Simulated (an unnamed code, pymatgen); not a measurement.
# Powder indexing, worked

The list is the powder pattern of one crystalline phase, taken with X-rays of λ = 1.2398 Å. It contains Mo, Ga and Al. Its calculated density is 6.26 g/cm³.

The pattern is calculated, not measured: kinematic powder X-ray diffraction, neutral independent atoms without anomalous dispersion, Lorentz-polarisation factor of an unpolarised beam without monochromator (pymatgen; no thermal factor). Listed are lines of intensity 1 or more between 10° and 70°, the first 28.

| 2θ (°) | d (Å) | I |
| --- | --- | --- |
| 15.100 | 4.7179 | 20.3 |
| 21.418 | 3.3360 | 9.1 |
| 27.844 | 2.5765 | 98.2 |
| 28.094 | 2.5540 | 45.2 |
| 30.471 | 2.3589 | 69.1 |
| 32.043 | 2.2460 | 37.2 |
| 34.172 | 2.1099 | 1.4 |
| 35.396 | 2.0391 | 100.0 |
| 35.598 | 2.0279 | 28.1 |
| 41.746 | 1.7398 | 9.7 |
| 41.921 | 1.7329 | 24.6 |
| 43.633 | 1.6680 | 10.1 |
| 44.803 | 1.6266 | 3.8 |
| 46.430 | 1.5726 | 11.8 |
| 47.387 | 1.5427 | 4.0 |
| 49.102 | 1.4919 | 3.2 |
| 49.566 | 1.4788 | 17.7 |
| 52.703 | 1.3966 | 2.7 |
| 54.583 | 1.3520 | 25.9 |
| 55.151 | 1.3391 | 27.5 |
| 56.556 | 1.3085 | 3.8 |
| 57.389 | 1.2911 | 15.1 |
| 58.082 | 1.2770 | 8.7 |
| 59.305 | 1.2530 | 3.0 |
| 61.974 | 1.2041 | 29.7 |
| 63.414 | 1.1795 | 1.8 |
| 63.806 | 1.1730 | 1.6 |
| 64.323 | 1.1646 | 15.5 |

**Task.** Index the lines, give the cell and say what the absences tell of the space group.

A cell with tetragonal axes accounts for every line: 1/d² = (h² + k²)/a² + l²/c². Least squares over the listed lines gives 1/a² = 0.022464 and 1/c² = 0.038326 Å⁻².

```
2θ (°)  1/d² obs  hkl  1/d² calc
15.100   0.04493  110    0.04493
21.418   0.08986  200    0.08985
27.844   0.15064  211    0.15064
28.094   0.15331  002    0.15330
30.471   0.17971  220    0.17971
32.043   0.19823  112    0.19823
34.172   0.22464  310    0.22464
35.396   0.24049  301    0.24050
35.598   0.24316  202    0.24316
41.746   0.33036  321    0.33035
41.921   0.33301  222    0.33301
43.633   0.35941  400    0.35942
44.803   0.37794  312    0.37794
46.430   0.40434  330    0.40434
```

(The table shows the first 14 lines; the rest index alike.) Cell: a = 6.6721 Å, c = 5.1080 Å; volume 227.4 Å³.

All indices obey h+k+l=2n, so the lattice is body-centred (I). The space group sets no further condition on zones or rows. Absences alone leave I4, I-4, I4/m, I422, I4mm, I-4m2, I-42m and I4/mmm; intensities must choose among them.

The cell's mass is ρV/1.6605 = 858 u, which 2 × Al2Ga4Mo (428.80 u each) matches.

The structure behind the pattern is Al2Ga4Mo in I4/mmm (no. 139):

| site | atom | x | y | z |
| --- | --- | --- | --- | --- |
| 2a | Mo | 0 | 0 | 0 |
| 8h | Ga | 0.3039 | 0.6961 | 0 |
| 4d | Al | 0 | 1/2 | 3/4 |

A made-up structure: cell and coordinates come from a PBE relaxation of a made-up starting structure.

Measured cost of the runs behind these results (Al2Ga4Mo), all on 4 threads of AMD EPYC 9R14 (Zen 4), shared host:

| program | run | level | atoms | k-mesh | cutoff | wall time |
| --- | --- | --- | --- | --- | --- | --- |
| pymatgen | X-ray powder pattern | – | – | – | – | 1.1 s |
| unnamed code | cell relaxation | PBE | 7 | 7×7×7 | 420 eV | 12 s |

[Logs are printed without paths, hosts, clocks, repeated set-up lines and the standing remarks that a program may print on its own settings, such as how far it seeks lower states.]

[A formula made up here can match a known compound.]
